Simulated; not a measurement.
# How ZrC absorbs and reflects light

What colour and refractive index does ZrC have at this level of theory? The cell comes from an older database entry, whose edges can differ from later determinations, mostly by under a per cent.

Program: an electronic-structure code. Level of theory: DFT, PBE, plane-wave PAW, default files, scalar-relativistic, independent-particle optical response without local fields. Results are calculated unless marked as measured.

The database entry behind the starting cell differs from later determinations by our own check (an axis about 0.7 % long against later determinations), so it need not match the best structure at ambient conditions.

**1. The structure**

It takes space group Fm-3m (No. 225, cubic). The conventional cell has a = 4.730 Å, b = 4.730 Å, c = 4.730 Å, α = 90.00°, β = 90.00°, γ = 90.00°. Nearest to Zr lie 6 C at 2.37 Å. C has 6 Zr at 2.37 Å nearest. Farther neighbours are not listed.

**2. Ground state and bands**

The self-consistent density comes first; it also tells whether there is a gap, which decides the occupations and the need for a Drude term.

This step: DFT, PBE, plane-wave PAW, default files, scalar-relativistic, ground state.

Input file input.yaml:

```yaml
crystal:
  lattice:
    - [0.0, 2.365, 2.365]
    - [2.365, 0.0, 2.365]
    - [2.365, 2.365, 0.0]
  atoms:
    - { symbol: Zr, position: [0.5, 0.5, 0.5] }
    - { symbol: C, position: [0.0, 0.0, 0.0] }
kpoints:
  mp_grid: { grid: [8, 8, 8] }
  band_path:
    path:
      - [[0.0, 0.0, 0.0], [0.5, 0.0, 0.5], [0.5, 0.25, 0.75], [0.375, 0.375, 0.75], [0.0, 0.0, 0.0], [0.5, 0.5, 0.5], [0.625, 0.25, 0.625], [0.5, 0.25, 0.75], [0.5, 0.5, 0.5], [0.375, 0.375, 0.75]]
      - [[0.625, 0.25, 0.625], [0.5, 0.0, 0.5]]
    npoints: 7
scf:
  occupations: { method: fermi_dirac, width: 0.05 }
  n_extra_bands: 6
hamiltonian:
  xc: pbe
  pseudopotentials: { kind: paw }
output:
  forces: true
  stress: true
  populations: true
  write_bands: true
```

Started as:

```bash
$ dft run input.yaml --threads 2 --pin off --max-ram 5120MiB --backend cpu --events-out ev --progress --plain --runs-dir out
```

Numbers of over 12 decimals in the logs are rounded to 6 here.

The program printed:

```text
scf.n_extra_bands = 6 over 8 filled bands (N_el = 16.0): the run solves 14 bands
Engine: dft, aarch64-unknown-linux-gnu
Pseudopotentials: kind: paw
Pseudopotential: Zr, paw, valence charge 12, recommended cutoff 420 eV (normal), Zr.paw
Pseudopotential: C, paw, valence charge 4, recommended cutoff 420 eV (normal), C.paw
Functional definition: PBE
  parameter kappa = 0.804
  parameter beta = 0.066725
  exchange = pbe_x(kappa = kappa, mu = beta*pi^2/3)
  correlation = pbe_c(beta = beta)
Crystal: 2 atoms, lattice volume = 26.456 Å³
Basis set: ecut = 420 eV, 531 PW (Γ), exchange–correlation on 48×48×48 points (8 copies of the dense FFT grid, shifted against one another)
Bands: 14, of which v1, the nominal top of the filled ones, is band 8 counted from 1 (7 counted from 0)
Symmetry: 48 space group operations
Space group: Fm-3m (ITA 225), of the structure as read, at distance tolerance 3.0e-5 Å
k-points: 29 of 512
Non-local potential: Zr, projectors of the file, l = 0: 3, l = 1: 2, l = 2: 2, l = 3: 2
Non-local potential: C, projectors of the file, l = 0: 2, l = 1: 2, l = 2: 1
PAW form: soft (Blöchl's): semilocal exchange-correlation on the pseudo side does not see the compensation charge
PAW one-centre angular grid: Zr, 590 points (default); XC on 64 Gauss nodes
PAW one-centre angular grid: C, 110 points (default); XC on 64 Gauss nodes
Initial density: superposition of atomic densities (neutral atoms: chi_scale 0, normalization atom), corrected by the library's trained network
Initial wavefunctions: pseudopotential atomic-orbital guess
Functional: x = pbe(κ = 0.804, μ = 0.219515), c = pbe(β = 0.066725)
SCF iter   1: F=—  HF=-4436.491788 eV  |F-HF|=—  |Δ(HF+E_count)|=         —  Δρ=1.62e-3  dr2=7.12e-4  ethr=1.77e-3  ⟨swp⟩=5.1  Hψ=1975  notcnv=0
preconditioner: auto → none  [metal: Δε(μ)=0.084 eV  Ē_g=19.544 eV  σ=0.050 eV  W_gap=0.35  n_scr=8 (ndim 8)  ℏωp=27.0 eV  f_vac=0.000  D(μ)=0.37/eV (n_scr^D=0)  sad-step TF]
SCF iter   2: F=—  HF=-4436.491387 eV  |F-HF|=—  |Δ(HF+E_count)|=   4.01e-4  Δρ=1.12e-3  dr2=4.22e-4  ethr=4.45e-6  ⟨swp⟩=2.4  Hψ=791  notcnv=0  defer=15
SCF iter   3: F=—  HF=-4436.491331 eV  |F-HF|=—  |Δ(HF+E_count)|=   5.54e-5  Δρ=3.95e-4  dr2=3.35e-5  ethr=2.63e-6  ⟨swp⟩=2.0  Hψ=456  notcnv=0  defer=15
SCF iter   4: F=—  HF=-4436.491317 eV  |F-HF|=—  |Δ(HF+E_count)|=   1.43e-5  Δρ=1.07e-4  dr2=2.09e-6  ethr=2.09e-7  ⟨swp⟩=2.2  Hψ=607  notcnv=0  defer=15
SCF iter   5: F=—  HF=-4436.491317 eV  |F-HF|=—  |Δ(HF+E_count)|=   2.58e-7  Δρ=2.46e-5  dr2=1.00e-7  ethr=1.31e-8  ⟨swp⟩=2.0  Hψ=600  notcnv=0  defer=15
SCF iter   6: F=-4436.491317 eV  HF=-4436.491317 eV  |F-HF|=1.04e-8  |Δ(HF+E_count)|=   2.54e-8  Δρ=8.99e-6  dr2=1.57e-8  ethr=6.25e-10  ⟨swp⟩=6.3  Hψ=1410  notcnv=0
SCF 1 converged in 6 iterations: F = -4436.491317 eV  dr2 = 1.57e-8
  greatest PAW one-centre occupation: 0.995 electrons in one spin orbital (limit 2), on the Zr atom at site 0 (counted from 0), in its partial waves of l = 0
NSCF: frozen V_eff on 72 k-points
SCF converged after 6 iterations
Free energy (F): -4436.491317 eV
Harris-Foulkes:  -4436.491317 eV  (|F-HF|=1.04e-8)
Internal energy: -4436.488420 eV  (E = F + TS)
E sigma→0 (E₀):  -4436.489868 eV
Entropy (-TS):   -0.002897 eV (-1.448 meV/atom)
Fermi energy:    14.505871 eV
--- Per-component energies (eV) ---
  E_band       = -54.042105
  E_kinetic    = 421.293312
  E_local      = -604.450604  (includes V_loc(G=0)·N_el)
  E_nonlocal   = 104.306331
  E_hartree    = 181.198172
  E_xc         = -211.041370
  E_vxc        = -252.252256  (∫ρ·V_xc dr)
  E_paw        = -3051.930473  (= ΣΔE_a)
  E_vpaw       = -85.333697  (= ΣTr[D̂ρ^β])
  E_aug_tail   = 0.000038  (compensation charges beyond the density's cutoff)
  E_ewald      = -1275.863827
  E_smearing   = -0.002897  (= −TS)
  E_closure    = -0.000000  (closes the sum)
  Σ components = -4436.491317   (vs F -4436.491317, Δ=0.00e0)
--- Forces (eV/Å), atoms counted from 1 ---
  atom   1  Zr     0.00000000    -0.00000000    -0.00000000
  atom   2  C     -0.00000000     0.00000000     0.00000000
  max |Σ_I F_I| component: 3.86e-29 eV/Å
--- Stress (GPa, compression-positive) ---
       -2.937300      -0.000000       0.000000
       -0.000000      -2.937300       0.000000
        0.000000       0.000000      -2.937300
  P = ⅓ Tr σ = -2.9373 GPa (-29.373 kbar)
--- Band table (eV; the first three rows and the last of 29) ---
  k-point 0: bands = [... 4 lower, 3.3106, 15.4825, 15.4825, 15.4825, 15.6382, 15.6382, 15.6382, 17.3084, ... 2 higher]
  k-point 1: bands = [... 4 lower, 3.6479, 13.8088, 14.1806, 14.1806, 16.1285, 16.1285, 16.5813, 18.8288, ... 2 higher]
  k-point 2: bands = [... 4 lower, 4.5347, 11.8462, 12.8313, 12.8313, 17.0719, 17.0719, 17.2938, 21.1923, ... 2 higher]
  k-point 28: bands = [... 4 lower, 5.1475, 11.9569, 12.2195, 12.2195, 17.7828, 17.7828, 20.0868, 21.4249, ... 2 higher]
--- Löwdin populations: 2 sites ---
  site symbol       q [e]
     0     Zr     11.2159
     1      C      4.7402
  spilling = 0.002744 (of n_electrons = 16.000000)
```

The job ended after 1.2 s (2 threads of Arm Neoverse V2, shared host; peak memory 0.28 GiB; 1.8 s of CPU time).

Numbers from this step:

* free energy: -4436.4913 eV
* Fermi energy: 14.51 eV
* electrons: 16
* symmetry operations: 48
* pressure: -2.937 GPa
* volume: 26.46 Å³
* gap on the path: 0 eV

There are states at the Fermi level within the smearing, so the occupations stay smeared and the carriers get a Drude term. The cell is left with a pressure of -2.9 GPa, as it stands unrelaxed at this level.

Electronic bands along the path, in eV, zero at the Fermi level; # counts the bands kept:

```
          point      #1     #2     #3     #4     #5    #6    #7    #8
              Γ  -11.20   0.98   0.98   0.98   1.13  1.13  1.13  2.80
0.57 of the way   -9.87  -3.28  -0.81  -0.30  -0.30  3.70  5.00  5.00
              X  -10.02  -2.04  -1.66   0.09   0.09  4.39  5.57  5.57
0.57 of the way   -9.64  -2.19  -2.12  -1.68   1.48  4.83  5.58  5.89
              W   -9.36  -2.55  -2.29  -2.29   3.28  3.28  5.58  6.92
0.57 of the way   -9.40  -2.85  -2.26  -1.80   2.02  4.38  5.49  6.98
              K   -9.42  -2.96  -2.24  -1.50   1.53  4.82  5.32  7.23
0.43 of the way   -9.28  -3.72  -2.38  -1.95   2.66  3.83  4.52  5.59
              Γ  -11.20   0.98   0.98   0.98   1.13  1.13  1.13  2.80
0.57 of the way   -9.66  -3.19  -1.98  -1.98   2.91  2.91  3.05  7.36
              L   -8.21  -5.18  -2.83  -2.83   4.44  4.44  5.26  6.49
0.43 of the way   -8.61  -4.58  -2.57  -2.51   3.43  4.41  4.95  7.87
              U   -9.42  -2.96  -2.24  -1.50   1.53  4.82  5.32  7.23
0.43 of the way   -9.40  -2.85  -2.26  -1.80   2.02  4.38  5.49  6.98
              W   -9.36  -2.55  -2.29  -2.29   3.28  3.28  5.58  6.92
0.57 of the way   -8.71  -4.40  -2.51  -2.43   3.48  3.97  5.12  7.94
              L   -8.21  -5.18  -2.83  -2.83   4.44  4.44  5.26  6.49
0.57 of the way   -8.84  -4.18  -2.46  -2.29   2.96  4.43  4.92  7.86
              K   -9.42  -2.96  -2.24  -1.50   1.53  4.82  5.32  7.23
      jump to U   -9.42  -2.96  -2.24  -1.50   1.53  4.82  5.32  7.23
0.57 of the way   -9.89  -2.09  -1.93  -0.38   0.33  5.10  5.42  5.54
              X  -10.02  -2.04  -1.66   0.09   0.09  4.39  5.57  5.57
```

The electronic bands as a text plot (rows in eV, shown from -8.0 to 7.1 only):

```
    6.8 |*   **      **** *       *       *     ****   * *    *
    6.2 |   *       *      *         *   *              *
    5.6 |      ***********  ** *         *     ******   *     ***
    4.9 |  * **    **    **   *     *     ******     *** *******
    4.3 |   *  ****    ** **** *        ******  *     *******   *
    3.7 | *  **      **    **** ** *   *   **    *   **   *
    3.0 |****         *   *   * ***   *           ***      *
    2.4 |            * *    ** *    **       *   *          *
    1.8 | *         *   **    **** **         ***            *
    1.1 |**        *            ****                          *
    0.5 | **      *                *                           *
   -0.1 | *********             ** *                           **
   -0.7 |    **                *    *
   -1.4 |      *** **   **    **     *         *              * *
   -2.0 |  *     **************      **      ********      ******
   -2.6 |   *   *    ****  ****        *******  ************* *
   -3.3 |    ***         *            *       **    *        *
   -3.9 |                 ****         *     *             **
   -4.5 |                                   *        **   *
   -5.2 |                               ****           ***
   -5.8 |
   -6.4 |
   -7.1 |
   -7.7 |
         Γ       X    W  K        Γ      L     U  W     L   K|U X
```

**3. Spectrum**

The spectrum is a sum over vertical transitions between filled and empty bands at the fixed density, so many empty bands are needed.

This step: DFT, PBE, plane-wave PAW, default files, scalar-relativistic, independent-particle optical response without local fields.

input.yaml, the sections that differ from step 2:

```yaml
kpoints:
  mp_grid: { grid: [11, 11, 11] }
scf:
  occupations: { method: fermi_dirac, width: 0.1 }
output:
  optics:
    e_range: [0, 25]
    de: 0.05
    sigma: 0.2
    drude_damping: 0.1
    nscf_kmesh: { grid: [14, 14, 14] }
    bands: auto
# crystal, hamiltonian: as in step 2
```

The program printed:

```text
[...]
Crystal: 2 atoms, lattice volume = 26.456 Å³
Basis set: ecut = 420 eV, 531 PW (Γ)
Bands: 12, of which v1, the nominal top of the filled ones, is band 8 counted from 1 (7 counted from 0)
Symmetry: 48 space group operations
[...]
k-points: 56 of 1331
[...]
SCF iter   1: F=—  HF=-4436.496917 eV  |F-HF|=—  |Δ(HF+E_count)|=         —  Δρ=1.58e-3  dr2=7.13e-4  ethr=1.77e-3  ⟨swp⟩=5.0  Hψ=3370  notcnv=0
[...]
SCF iter   8: F=-4436.496453 eV  HF=-4436.496453 eV  |F-HF|=9.09e-13  |Δ(HF+E_count)|=  2.82e-11  Δρ=1.02e-7  dr2=1.49e-12  ethr=1.00e-12  ⟨swp⟩=3.0  Hψ=1590  notcnv=0
SCF 1 converged in 8 iterations: F = -4436.496453 eV  dr2 = 1.49e-12
[...]
NSCF: frozen V_eff on 104 k-points
output.optics: what the bands over the 41 summed would add to eps1, eps2 and the energy-loss function is held between a lower and an upper bound (4 Lanczos steps). eps1, eps2 and their loss function (loss_summed_bands) are given on every row as the summed bands alone make them. Along an axis, on a row where the two bounds hold the loss function to about 1 % of the greater of itself and 0.5 % of |1/eps|, its cell (loss_completed) is given, with the completed eps1 and eps2 that it is formed of (a cell that is left empty reads nan in the table and null in the record). The two bounds hold it so along every axis on all 500 rows up to 25.000 eV. [rest of the remark cut]
SCF converged after 8 iterations
Free energy (F): -4436.496453 eV
[...]
Internal energy: -4436.485068 eV  (E = F + TS)
E sigma→0 (E₀):  -4436.490760 eV
Entropy (-TS):   -0.011385 eV (-5.693 meV/atom)
Fermi energy:    14.565620 eV
[...]
--- Band table (eV; the first three rows and the last of 56) ---
  k-point 0: bands = [... 4 lower, 3.3090, 15.4802, 15.4802, 15.4802, 15.6381, 15.6381, 15.6381, 17.3082]
  k-point 1: bands = [... 4 lower, 3.4903, 14.3326, 14.6003, 14.6003, 15.9606, 15.9606, 16.3711, 18.2439]
  k-point 2: bands = [... 4 lower, 3.9970, 12.9069, 13.5153, 13.5153, 16.4968, 16.4968, 16.8879, 19.8827]
  k-point 55: bands = [... 4 lower, 5.1700, 11.7047, 12.2191, 12.3940, 17.3739, 18.1556, 20.0590, 21.5118]
```

It took 36 s on 2 threads; peak memory 0.75 GiB; 71 s of CPU time.

Read-outs, printed or worked out from the files:

* main peak of the optical conductivity above 1 eV, first axis: 7.643 eV
* centre of weight of the strongest loss peak in the window: 19.44 eV
* Drude plasma energy, first axis: 3.384 eV
* bands summed: 41
* spectra valid up to: 49.38 eV
* program's estimate of the k-sum error in Im epsilon: 0.08 %
* electrons in the f-sum: 14.39

The Im ε, any direction has structure finer than the step of the table below, so its rows give means over 1 eV, whole bins alone (the curve runs from 0.3 to 25 eV). Peaks (eV: height): 6.3: 10.3, 7.7: 9.96.

Table of Im ε, any direction by photon energy; means over each step:

| photon energy (eV) | Im ε, any direction |
| --- | --- |
| 1 | 28.0 |
| 2 | 16.1 |
| 3 | 11.7 |
| 4 | 11.1 |
| 5 | 9.46 |
| 6 | 9.51 |
| 7 | 7.23 |
| 8 | 6.74 |
| 9 | 4.90 |
| 10 | 5.28 |
| 11 | 2.51 |
| 12 | 1.53 |
| 13 | 1.69 |
| 14 | 1.37 |
| 15 | 1.17 |
| 16 | 1.82 |
| 17 | 1.12 |
| 18 | 0.748 |
| 19 | 0.440 |
| 20 | 0.370 |
| 21 | 0.479 |
| 22 | 0.428 |
| 23 | 0.539 |
| 24 | 0.201 |

Table of Re ε, any direction by photon energy:

```csv
photon energy (eV),"Re ε, any direction"
0.5,-13.5
1.0,1.89
1.5,4.60
2.0,3.93
2.5,3.55
3.0,3.91
3.5,3.98
4.0,3.67
4.5,1.64
5.0,1.51
5.5,1.67
6.0,1.49
6.5,-1.74
7.0,-0.454
7.5,0.796
8.0,-3.17
8.5,-1.42
9.0,-1.59
9.5,-0.782
10.0,-2.27
10.5,-3.82
11.0,-2.56
11.5,-2.15
12.0,-1.46
12.5,-0.823
13.0,-0.810
13.5,-0.798
14.0,-0.795
14.5,-0.502
15.0,-0.0575
15.5,0.365
16.0,-0.593
16.5,-0.781
17.0,-0.508
17.5,-0.571
18.0,-0.426
18.5,-0.332
19.0,-0.119
19.5,0.0513
20.0,0.249
20.5,0.410
21.0,0.345
21.5,0.429
22.0,0.526
22.5,0.712
23.0,0.336
23.5,0.458
24.0,0.642
24.5,0.815
25.0,1.02
```

[end of part 1 of 2]

[Logs are printed without paths, hosts, clocks, repeated set-up lines and the standing remarks that a program may print on its own settings, such as how far it seeks lower states.]

[Hosts, paths, dates, database ids (printed as entryN), source tags and the programs' standing remarks are cut or masked in the printed files.]
